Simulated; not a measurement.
# Rock-salt ZrC, displaced supercell (64 atoms) in motion

How do the atoms of rock-salt ZrC, displaced supercell (64 atoms) move, and what local order do they keep?

Main program and level: unnamed code; Kohn-Sham DFT, PBE, PAW (set soft_2), plane waves.

### Step 1. The starting structure

The cell holds 64 atoms: 32 Zr and 32 C. Its edges and angles: a = 9.396 Å, b = 9.396 Å, c = 9.396 Å, α = 90.0°, β = 90.0°, γ = 90.0°. It derives from ZrC (rock-salt), repeated 2×2×2. Rock-salt ZrC (a = 4.698 Å), 2 x 2 x 2 conventional cells; every coordinate displaced by a Gaussian of 0.02 Å.

### Step 2. Dynamics started at 600 K

A Nosé–Hoover thermostat steers the temperature while disturbing the dynamics little. The time step is 1.0 fs.

Contents of input.yaml:

```yaml
crystal:
  lattice:
    - [9.396, 0.0, 0.0]
    - [0.0, 9.396, 0.0]
    - [0.0, 0.0, 9.396]
  atoms:
    - { symbol: Zr, position: [0.99777, 0.00055, 0.00323] }
    - { symbol: C, position: [0.24898, 0.0025, 0.00215] }
    - { symbol: Zr, position: [0.00016, 0.25204, 0.25095] }
    - { symbol: C, position: [0.24931, 0.25007, 0.25388] }
    - { symbol: Zr, position: [0.25167, 0.99907, 0.25056] }
    - { symbol: C, position: [0.99932, 0.00249, 0.25116] }
    - { symbol: Zr, position: [0.24812, 0.25328, 0.00154] }
    - { symbol: C, position: [0.99883, 0.24602, 0.00154] }
    - { symbol: Zr, position: [0.00062, 0.00153, 0.50206] }
    - { symbol: C, position: [0.2503, 0.00041, 0.4988] }
    - { symbol: Zr, position: [0.00132, 0.2522, 0.75038] }
    - { symbol: C, position: [0.25035, 0.25059, 0.74628] }
    - { symbol: Zr, position: [0.24952, 0.99662, 0.7469] }
    - { symbol: C, position: [0.9992, 0.99864, 0.75212] }
    - { symbol: Zr, position: [0.2493, 0.24811, 0.50374] }
    - { symbol: C, position: [0.99778, 0.2494, 0.49813] }
    - { symbol: Zr, position: [0.99775, 0.49838, 0.0042] }
    - { symbol: C, position: [0.25083, 0.49816, 0.00074] }
    - { symbol: Zr, position: [0.99805, 0.74706, 0.24781] }
    - { symbol: C, position: [0.2482, 0.74999, 0.25346] }
    - { symbol: Zr, position: [0.24806, 0.49879, 0.24892] }
    - { symbol: C, position: [0.00357, 0.50342, 0.24951] }
    - { symbol: Zr, position: [0.24956, 0.75044, 0.99941] }
    - { symbol: C, position: [0.00043, 0.75104, 0.00175] }
    - { symbol: Zr, position: [0.99957, 0.49974, 0.50185] }
    - { symbol: C, position: [0.24921, 0.49836, 0.49766] }
    - { symbol: Zr, position: [0.0012, 0.75012, 0.75013] }
    - { symbol: C, position: [0.25074, 0.75256, 0.75087] }
    - { symbol: Zr, position: [0.24943, 0.50095, 0.75019] }
    - { symbol: C, position: [0.99924, 0.50128, 0.75269] }
    - { symbol: Zr, position: [0.24895, 0.74799, 0.49977] }
    - { symbol: C, position: [0.99854, 0.75196, 0.49952] }
    - { symbol: Zr, position: [0.50027, 0.00086, 0.00101] }
    - { symbol: C, position: [0.7491, 0.00022, 0.99692] }
    - { symbol: Zr, position: [0.50072, 0.25188, 0.251] }
    - { symbol: C, position: [0.74883, 0.25008, 0.24961] }
    - { symbol: Zr, position: [0.75144, 0.99793, 0.25143] }
    - { symbol: C, position: [0.49978, 0.99783, 0.2492] }
    - { symbol: Zr, position: [0.75158, 0.24791, 0.9973] }
    - { symbol: C, position: [0.49889, 0.25068, 0.99849] }
    - { symbol: Zr, position: [0.49817, 0.00035, 0.5015] }
    - { symbol: C, position: [0.74794, 0.99857, 0.50131] }
    - { symbol: Zr, position: [0.50195, 0.24881, 0.75041] }
    - { symbol: C, position: [0.75215, 0.24639, 0.74742] }
    - { symbol: Zr, position: [0.7486, 0.99759, 0.74963] }
    - { symbol: C, position: [0.50081, 0.00032, 0.75122] }
    - { symbol: Zr, position: [0.74957, 0.25067, 0.50144] }
    - { symbol: C, position: [0.50037, 0.2507, 0.49833] }
    - { symbol: Zr, position: [0.49649, 0.49595, 0.00094] }
    - { symbol: C, position: [0.74821, 0.49724, 0.99762] }
    - { symbol: Zr, position: [0.49958, 0.74799, 0.24957] }
    - { symbol: C, position: [0.74806, 0.74677, 0.25176] }
    - { symbol: Zr, position: [0.75146, 0.49786, 0.24865] }
    - { symbol: C, position: [0.49916, 0.50205, 0.24898] }
    - { symbol: Zr, position: [0.75092, 0.75266, 0.00014] }
    - { symbol: C, position: [0.50163, 0.75195, 0.99807] }
    - { symbol: Zr, position: [0.49913, 0.49898, 0.50048] }
    - { symbol: C, position: [0.74722, 0.49831, 0.49893] }
    - { symbol: Zr, position: [0.50211, 0.74781, 0.74902] }
    - { symbol: C, position: [0.74849, 0.74976, 0.74844] }
    - { symbol: Zr, position: [0.75087, 0.49936, 0.75011] }
    - { symbol: C, position: [0.50001, 0.50305, 0.75192] }
    - { symbol: Zr, position: [0.7487, 0.74982, 0.49678] }
    - { symbol: C, position: [0.4989, 0.75233, 0.49978] }
kpoints:
  mp_grid: { grid: [1, 1, 1] }
hamiltonian:
  xc: pbe
scf:
  occupations: { method: fermi_dirac, width: 0.05 }
output:
  forces: true
md:
  timestep: 1.0
  n_steps: 49
  ensemble: nvt_nose_hoover
  temperature: 600
  initial_velocities: maxwell_boltzmann
  seed: 6061
```

Run with:

```bash
> dft run input.yaml --threads 8 --pin off --max-ram 15872MiB --backend cpu --events-out ev --progress --plain --runs-dir out
```

Numbers of over 12 decimals in the logs are rounded to 6 here.

The log of the run:

```text
Warning: md: disabling space-group detection — thermal motion breaks the input geometry's symmetry, so no spatial operation reduces the k-mesh or symmetrises the density; time reversal is kept, so that k and −k are solved as one point where they differ and the mesh holds both, and exact exchange and, on two spinor components, a DFT+U term hold to it where the run has them: [...]
Engine: dft, aarch64-unknown-linux-gnu
Pseudopotentials: kind: paw
Pseudopotential: Zr, paw, valence charge 12, recommended cutoff 420 eV (normal), Zr.paw
Pseudopotential: C, paw, valence charge 4, recommended cutoff 420 eV (normal), C.paw
[... 5 lines on functional and potentials left out ...]
Crystal: 64 atoms, lattice volume = 829.524 Å³
Basis set: ecut = 420 eV, 16279 PW (Γ), exchange–correlation on 128×128×128 points (8 copies of the dense FFT grid, shifted against one another)
Bands: 320, of which v1, the nominal top of the filled ones, is band 256 counted from 1 (255 counted from 0)
Symmetry: 1 space group operations
k-points: 1
[... 5 lines on functional and potentials left out ...]
Initial density: superposition of atomic densities (neutral atoms: chi_scale 0, normalization atom), corrected by the library's trained network
Initial wavefunctions: pseudopotential atomic-orbital guess
Functional: x = pbe(κ = 0.804, μ = 0.219515), c = pbe(β = 0.066725)
SCF iter   1: F=—  HF=-141960.310451 eV  |F-HF|=—  |Δ(HF+E_count)|=         —  Δρ=1.74e-2  dr2=3.37e0  ethr=1.77e-3  ⟨swp⟩=4.0  Hψ=1079  notcnv=0  defer=12
preconditioner: auto → Resta (q_TF=auto, 2.517 Å⁻¹)  ε∞=3.7  [insulator: Δε(μ)=0.375 eV  Ē_g=16.685 eV  σ=0.050 eV  W_gap=0.95  n_scr=250 (ndim 8)  ℏωp=27.3 eV  f_vac=0.000  D(μ)=10.12/eV (n_scr^D=32)  ε∞_Penn≈3.7]
SCF iter   2: F=—  HF=-141959.637931 eV  |F-HF|=—  |Δ(HF+E_count)|=   6.73e-1  Δρ=6.85e-3  dr2=3.93e-1  ethr=6.59e-4  ⟨swp⟩=2.0  Hψ=515  notcnv=0  defer=36
SCF iter   3: F=—  HF=-141959.575612 eV  |F-HF|=—  |Δ(HF+E_count)|=   6.23e-2  Δρ=1.92e-3  dr2=1.78e-2  ethr=7.68e-5  ⟨swp⟩=2.0  Hψ=412  notcnv=0  defer=45
SCF iter   4: F=—  HF=-141959.576070 eV  |F-HF|=—  |Δ(HF+E_count)|=   4.58e-4  Δρ=3.63e-4  dr2=6.50e-3  ethr=3.49e-6  ⟨swp⟩=2.0  Hψ=294  notcnv=0  defer=45
SCF iter   5: F=—  HF=-141959.575779 eV  |F-HF|=—  |Δ(HF+E_count)|=   2.91e-4  Δρ=9.83e-5  dr2=5.79e-5  ethr=1.27e-6  ⟨swp⟩=2.0  Hψ=294  notcnv=0  defer=45
SCF iter   6: F=—  HF=-141959.578015 eV  |F-HF|=—  |Δ(HF+E_count)|=   2.24e-3  Δρ=2.17e-5  dr2=5.67e-6  ethr=1.13e-8  ⟨swp⟩=3.0  Hψ=707  notcnv=0  defer=45
SCF iter   7: F=—  HF=-141959.578014 eV  |F-HF|=—  |Δ(HF+E_count)|=   3.34e-7  Δρ=5.46e-6  dr2=5.54e-7  ethr=1.11e-9  ⟨swp⟩=2.0  Hψ=370  notcnv=0  defer=45
SCF iter   8: F=—  HF=-141959.578014 eV  |F-HF|=—  |Δ(HF+E_count)|=   9.26e-9  Δρ=1.60e-6  dr2=1.67e-7  ethr=1.25e-11  ⟨swp⟩=4.0  Hψ=866  notcnv=0
SCF iter   9: F=-141959.578014 eV  HF=-141959.578014 eV  |F-HF|=6.40e-10  |Δ(HF+E_count)|=   5.53e-9  Δρ=3.04e-7  dr2=1.07e-9  ethr=1.25e-11  ⟨swp⟩=3.0  Hψ=676  notcnv=0
SCF 1 converged in 9 iterations: F = -141959.578014 eV  dr2 = 1.07e-9
  greatest PAW one-centre occupation: 0.996 electrons in one spin orbital (limit 2), on the Zr atom at site 48 (counted from 0), in its partial waves of l = 0
md step     0: t =     0.00 fs  T =   600.0 K  F+E_penalty+E_count = -141959.57801447 eV  E_kin = 4.886028 eV  conserved = -141954.69198651 eV  (9 SCF iters)
[...]
md step     1: t =     1.00 fs  T =   598.9 K  F+E_penalty+E_count = -141959.56875658 eV  E_kin = 4.876807 eV  conserved = -141954.69194932 eV  (6 SCF iters)
[...]
md step     2: t =     2.00 fs  T =   594.0 K  F+E_penalty+E_count = -141959.52913830 eV  E_kin = 4.837240 eV  conserved = -141954.69190146 eV  (6 SCF iters)
md step     3: t =     3.00 fs  T =   585.5 K  F+E_penalty+E_count = -141959.46015412 eV  E_kin = 4.768337 eV  conserved = -141954.69183357 eV  (6 SCF iters)
md step     4: t =     4.00 fs  T =   573.7 K  F+E_penalty+E_count = -141959.36326028 eV  E_kin = 4.671574 eV  conserved = -141954.69173869 eV  (6 SCF iters)
md step     5: t =     5.00 fs  T =   558.6 K  F+E_penalty+E_count = -141959.24046012 eV  E_kin = 4.548982 eV  conserved = -141954.69160687 eV  (4 SCF iters)
md step     6: t =     6.00 fs  T =   540.7 K  F+E_penalty+E_count = -141959.09436209 eV  E_kin = 4.403192 eV  conserved = -141954.69143556 eV  (3 SCF iters)
md step     7: t =     7.00 fs  T =   520.4 K  F+E_penalty+E_count = -141958.92818164 eV  E_kin = 4.237435 eV  conserved = -141954.69122935 eV  (3 SCF iters)
md step     8: t =     8.00 fs  T =   498.0 K  F+E_penalty+E_count = -141958.74568572 eV  E_kin = 4.055494 eV  conserved = -141954.69099340 eV  (3 SCF iters)
md step     9: t =     9.00 fs  T =   474.2 K  F+E_penalty+E_count = -141958.55109337 eV  E_kin = 3.861598 eV  conserved = -141954.69073573 eV  (2 SCF iters)
md step    10: t =    10.00 fs  T =   449.5 K  F+E_penalty+E_count = -141958.34894493 eV  E_kin = 3.660296 eV  conserved = -141954.69046481 eV  (7 SCF iters)
md step    11: t =    11.00 fs  T =   424.4 K  F+E_penalty+E_count = -141958.14394979 eV  E_kin = 3.456299 eV  conserved = -141954.69018999 eV  (3 SCF iters)
md step    12: t =    12.00 fs  T =   399.6 K  F+E_penalty+E_count = -141957.94082214 eV  E_kin = 3.254318 eV  conserved = -141954.68992254 eV  (3 SCF iters)
md step    13: t =    13.00 fs  T =   375.6 K  F+E_penalty+E_count = -141957.74411038 eV  E_kin = 3.058894 eV  conserved = -141954.68967348 eV  (3 SCF iters)
md step    14: t =    14.00 fs  T =   353.0 K  F+E_penalty+E_count = -141957.55802962 eV  E_kin = 2.874232 eV  conserved = -141954.68945346 eV  (2 SCF iters)
md step    15: t =    15.00 fs  T =   332.1 K  F+E_penalty+E_count = -141957.38630497 eV  E_kin = 2.704049 eV  conserved = -141954.68927099 eV  (3 SCF iters)
md step    16: t =    16.00 fs  T =   313.3 K  F+E_penalty+E_count = -141957.23203395 eV  E_kin = 2.551432 eV  conserved = -141954.68913301 eV  (2 SCF iters)
md step    17: t =    17.00 fs  T =   297.0 K  F+E_penalty+E_count = -141957.09757692 eV  E_kin = 2.418737 eV  conserved = -141954.68904428 eV  (3 SCF iters)
md step    18: t =    18.00 fs  T =   283.4 K  F+E_penalty+E_count = -141956.98448096 eV  E_kin = 2.307511 eV  conserved = -141954.68900709 eV  (2 SCF iters)
md step    19: t =    19.00 fs  T =   272.4 K  F+E_penalty+E_count = -141956.89344064 eV  E_kin = 2.218453 eV  conserved = -141954.68902246 eV  (3 SCF iters)
md step    20: t =    20.00 fs  T =   264.2 K  F+E_penalty+E_count = -141956.82429874 eV  E_kin = 2.151415 eV  conserved = -141954.68908906 eV  (6 SCF iters)
md step    21: t =    21.00 fs  T =   258.5 K  F+E_penalty+E_count = -141956.77608628 eV  E_kin = 2.105447 eV  conserved = -141954.68920103 eV  (3 SCF iters)
md step    22: t =    22.00 fs  T =   255.3 K  F+E_penalty+E_count = -141956.74709900 eV  E_kin = 2.078870 eV  conserved = -141954.68934989 eV  (3 SCF iters)
md step    23: t =    23.00 fs  T =   254.1 K  F+E_penalty+E_count = -141956.73500660 eV  E_kin = 2.069380 eV  conserved = -141954.68952806 eV  (2 SCF iters)
[...]
md step    42: t =    42.00 fs  T =   253.2 K  F+E_penalty+E_count = -141956.62519079 eV  E_kin = 2.061697 eV  conserved = -141954.68978302 eV  (3 SCF iters)
md step    43: t =    43.00 fs  T =   252.1 K  F+E_penalty+E_count = -141956.60867254 eV  E_kin = 2.052689 eV  conserved = -141954.68966004 eV  (2 SCF iters)
md step    44: t =    44.00 fs  T =   252.3 K  F+E_penalty+E_count = -141956.60264554 eV  E_kin = 2.054346 eV  conserved = -141954.68956843 eV  (3 SCF iters)
md step    45: t =    45.00 fs  T =   254.0 K  F+E_penalty+E_count = -141956.60844931 eV  E_kin = 2.068042 eV  conserved = -141954.68951302 eV  (2 SCF iters)
md step    46: t =    46.00 fs  T =   257.2 K  F+E_penalty+E_count = -141956.62685002 eV  E_kin = 2.094584 eV  conserved = -141954.68949599 eV  (3 SCF iters)
md step    47: t =    47.00 fs  T =   262.1 K  F+E_penalty+E_count = -141956.65800339 eV  E_kin = 2.134174 eV  conserved = -141954.68951673 eV  (2 SCF iters)
md step    48: t =    48.00 fs  T =   268.5 K  F+E_penalty+E_count = -141956.70145908 eV  E_kin = 2.186416 eV  conserved = -141954.68957272 eV  (2 SCF iters)
[...]
md step    49: t =    49.00 fs  T =   276.3 K  F+E_penalty+E_count = -141956.75620493 eV  E_kin = 2.250348 eV  conserved = -141954.68965827 eV  (6 SCF iters)
SCF converged after 6 iterations
Free energy (F): -141956.756205 eV
Harris-Foulkes:  -141956.756205 eV  (|F-HF|=1.72e-8)
Internal energy: -141956.613210 eV  (E = F + TS)
E sigma→0 (E₀):  -141956.684707 eV
Entropy (-TS):   -0.142995 eV (-2.234 meV/atom)
Fermi energy:    14.727036 eV
--- Per-component energies (eV) ---
  E_band       = -1555.027188
  E_kinetic    = 13530.338906
  E_local      = -19174.574262  (includes V_loc(G=0)·N_el)
  E_nonlocal   = 3349.437257
  E_hartree    = 5781.498791
  E_xc         = -6764.837870
  E_vxc        = -8087.982104  (∫ρ·V_xc dr)
  E_paw        = -97665.776063  (= ΣΔE_a)
  E_vpaw       = -2735.246327  (= ΣTr[D̂ρ^β])
  E_aug_tail   = 0.000952  (compensation charges beyond the density's cutoff)
  E_ewald      = -41012.700921
  E_smearing   = -0.142995  (= −TS)
  E_closure    = -0.000000  (closes the sum)
  Σ components = -141956.756205   (vs F -141956.756205, Δ=0.00e0)
--- Forces (eV/Å), atoms counted from 1 ---
  atom   1  Zr    -1.66814001     0.22553713     0.29354828
  atom   2  C     -1.01798140    -0.85722086     0.22955042
  atom   3  Zr    -0.41601162    -0.15606417    -0.50728205
  atom   4  C     -0.04842328     0.79097003    -0.21827665
  atom   5  Zr     0.90482227    -1.79968322    -0.33509506
  atom   6  C      0.86370839    -0.66403559    -1.08297503
  atom   7  Zr     0.39779092     2.70448376     0.24257378
  atom   8  C     -0.31250057    -0.07754103    -0.40856646
  atom   9  Zr     0.81248490     1.90274022     0.16486680
  atom  10  C     -0.44128353     0.60598482    -0.10399836
  atom  11  Zr     0.68347271     0.48555639    -1.01859511
  atom  12  C     -0.54287187     0.26548121     0.16335126
  atom  13  Zr    -0.30231155     0.83047833     0.73431127
  atom  14  C     -0.06734135     0.48977035     0.21145305
[...]
atom  63  Zr     0.18547514    -0.44487119     0.26330897
  atom  64  C      0.23902409    -0.39297542     0.34370212
  max |Σ_I F_I| component: 1.61e-5 eV/Å
--- MD trajectory: 49 steps, t = 0.0 → 49.0 fs ---
  final state: T = 276.3 K   F+E_penalty+E_count = -141956.75620493 eV   E_kin = 2.250348 eV
  conserved energy: peak-to-peak 2.979e-3 eV (4.655e-5 eV/atom) over 49.0 fs
```

Wall time 95 s (8 threads of Arm Neoverse V2, shared host); peak memory 1.2 GiB.

The program notes that it switched symmetry off.

The trajectory, sampled:

```csv
time (fs),T (K),potential (meV/atom),conserved (meV/atom)
0.0,600,0.0,0.00
3.0,586,1.8,0.00
7.0,520,10.2,0.01
10.0,449,19.2,0.02
13.0,376,28.7,0.04
16.0,313,36.7,0.04
20.0,264,43.0,0.05
23.0,254,44.4,0.04
26.0,260,43.9,0.03
29.0,270,42.7,0.02
33.0,277,42.1,0.02
36.0,272,43.1,0.02
39.0,262,44.7,0.03
42.0,253,46.1,0.03
46.0,257,46.1,0.04
49.0,276,44.1,0.04
```

Mean square displacement from the first frame to the last: Zr 0.013 Å², C 0.014 Å².

Mean square displacement against time lag:

```csv
time lag (fs),C (Å²),Zr (Å²)
1.00,6.8e-5,9.5e-6
2.00,2.7e-4,3.8e-5
3.00,6.0e-4,8.4e-5
4.00,0.00105,1.5e-4
5.00,0.00162,2.3e-4
6.00,0.00230,3.3e-4
7.00,0.00307,4.5e-4
8.00,0.00394,5.8e-4
9.00,0.00488,7.3e-4
10.00,0.00589,8.9e-4
11.00,0.00695,0.00107
12.00,0.00806,0.00126
13.00,0.00920,0.00147
14.00,0.0104,0.00168
15.00,0.0115,0.00192
16.00,0.0127,0.00216
17.00,0.0138,0.00241
18.00,0.0149,0.00268
19.00,0.0160,0.00295
20.00,0.0170,0.00324
21.00,0.0179,0.00353
22.00,0.0188,0.00384
23.00,0.0196,0.00415
24.00,0.0203,0.00447
25.00,0.0210,0.00479
```

Over the second half of 49 fs the temperature averages 265 K with swings of 9 K r.m.s. The conserved energy stays within 0.047 meV/atom, peak to peak. From first frame to last C has the largest mean square displacement, 0.014 Å² at the end; the farthest move is 0.21 Å. The mean temperature of 265 K lies well off the 600 K of the input, so the thermostat hasn't yet brought the run to equilibrium. The run spans 0.05 ps, too short for its means to be equilibrium values.

### Step 3. Distances and neighbours late in the run

The g(r) is a mean over the second half; what follows it is taken at the last frame.

Density 6.61 g/cm³, 12.96 Å³ an atom.

Mean of 14 frames. g(r), total and by pair (bins of 0.1 Å):

```csv
r (Å),total,C-C,C-Zr,Zr-Zr
1.95,0.00,0.00,0.00,0.00
2.05,0.03,0.00,0.06,0.00
2.15,0.73,0.00,1.46,0.00
2.25,3.07,0.00,6.13,0.00
2.35,4.20,0.00,8.39,0.00
2.45,2.62,0.00,5.23,0.00
2.55,0.53,0.00,1.06,0.00
2.65,0.06,0.00,0.12,0.00
2.75,0.01,0.00,0.02,0.00
2.85,0.00,0.00,0.00,0.00
2.95,0.00,0.00,0.00,0.00
3.05,0.08,0.18,0.00,0.14
3.15,0.79,1.55,0.00,1.60
3.25,3.69,7.75,0.00,7.00
3.35,4.83,8.87,0.00,10.50
3.45,1.58,3.41,0.00,2.93
3.55,0.24,0.63,0.00,0.32
3.65,0.01,0.06,0.00,0.00
3.75,0.01,0.00,0.02,0.00
3.85,0.19,0.00,0.37,0.00
3.95,1.02,0.00,2.04,0.00
4.05,2.01,0.00,4.01,0.00
4.15,1.33,0.00,2.67,0.00
4.25,0.39,0.00,0.78,0.00
4.35,0.05,0.00,0.10,0.00
4.45,0.02,0.00,0.00,0.07
4.55,0.21,0.25,0.00,0.59
4.65,1.21,2.61,0.00,2.24
4.75,1.17,2.51,0.00,2.15
4.85,0.19,0.23,0.00,0.51
4.95,0.07,0.00,0.12,0.05
5.05,0.58,0.00,1.16,0.00
5.15,2.14,0.00,4.27,0.00
5.25,3.42,0.00,6.84,0.00
5.35,2.11,0.00,4.23,0.00
5.45,0.67,0.13,1.24,0.05
5.55,0.45,1.11,0.10,0.48
5.65,1.73,3.45,0.00,3.49
5.75,2.94,5.32,0.00,6.44
5.85,1.91,3.76,0.00,3.88
5.95,0.39,0.95,0.00,0.60
6.05,0.06,0.22,0.00,0.03
6.15,0.01,0.02,0.00,0.00
6.25,0.00,0.00,0.00,0.00
```

Bonds by pair of elements; cutoffs follow the first minimum of g(r), held within bounds set by covalent radii, and pairs that aren't listed don't count as bonded (cutoffs were set anew for this text, so counts can differ from the run's own analysis):

```csv
pair A-B,cutoff (Å),bonds,mean length (Å),spread (Å),shortest (Å),B about A,A about B
C-Zr,2.98,192,2.35,0.095,2.12,6,6
```

How many atoms have how many bonded neighbours:

```csv
element,mean,6
C,6,32
Zr,6,32
```

Bond angles, per cent of each kind in bins of 5°:

```csv
angle (°),C-Zr-C,Zr-C-Zr
80–85,3.8,4.4
85–90,38.8,37.7
90–95,31.2,33.1
95–100,6.2,4.4
100–105,0.0,0.4
105–110,0.0,0.0
110–115,0.0,0.0
115–120,0.0,0.0
120–125,0.0,0.0
125–130,0.0,0.0
130–135,0.0,0.0
135–140,0.0,0.0
140–145,0.0,0.0
145–150,0.0,0.0
150–155,0.0,0.0
155–160,0.0,0.0
160–165,0.0,0.0
165–170,0.6,1.0
170–175,8.1,8.5
175–180,11.3,10.4
```

Bond angles (no mean is given where the spread exceeds 20°):

```csv
angle,count,mean (°),spread (°)
C-Zr-C,480,-,-
Zr-C-Zr,480,-,-
```

First main peaks of g(r), for some of the pairs, lie near 3.32 Å (C-C), 2.33 Å (C-Zr) and 3.32 Å (Zr-Zr). With the cutoffs above, all C atoms have 6 and all Zr atoms have 6 bonded neighbours.

(Continued in part 2 of 2.)

[Logs are printed without paths, hosts, clocks, repeated set-up lines and the standing remarks that a program may print on its own settings, such as how far it seeks lower states.]

[Hosts, paths, dates, database ids (printed as entryN), source tags and the programs' standing remarks are cut or masked in the printed files.]
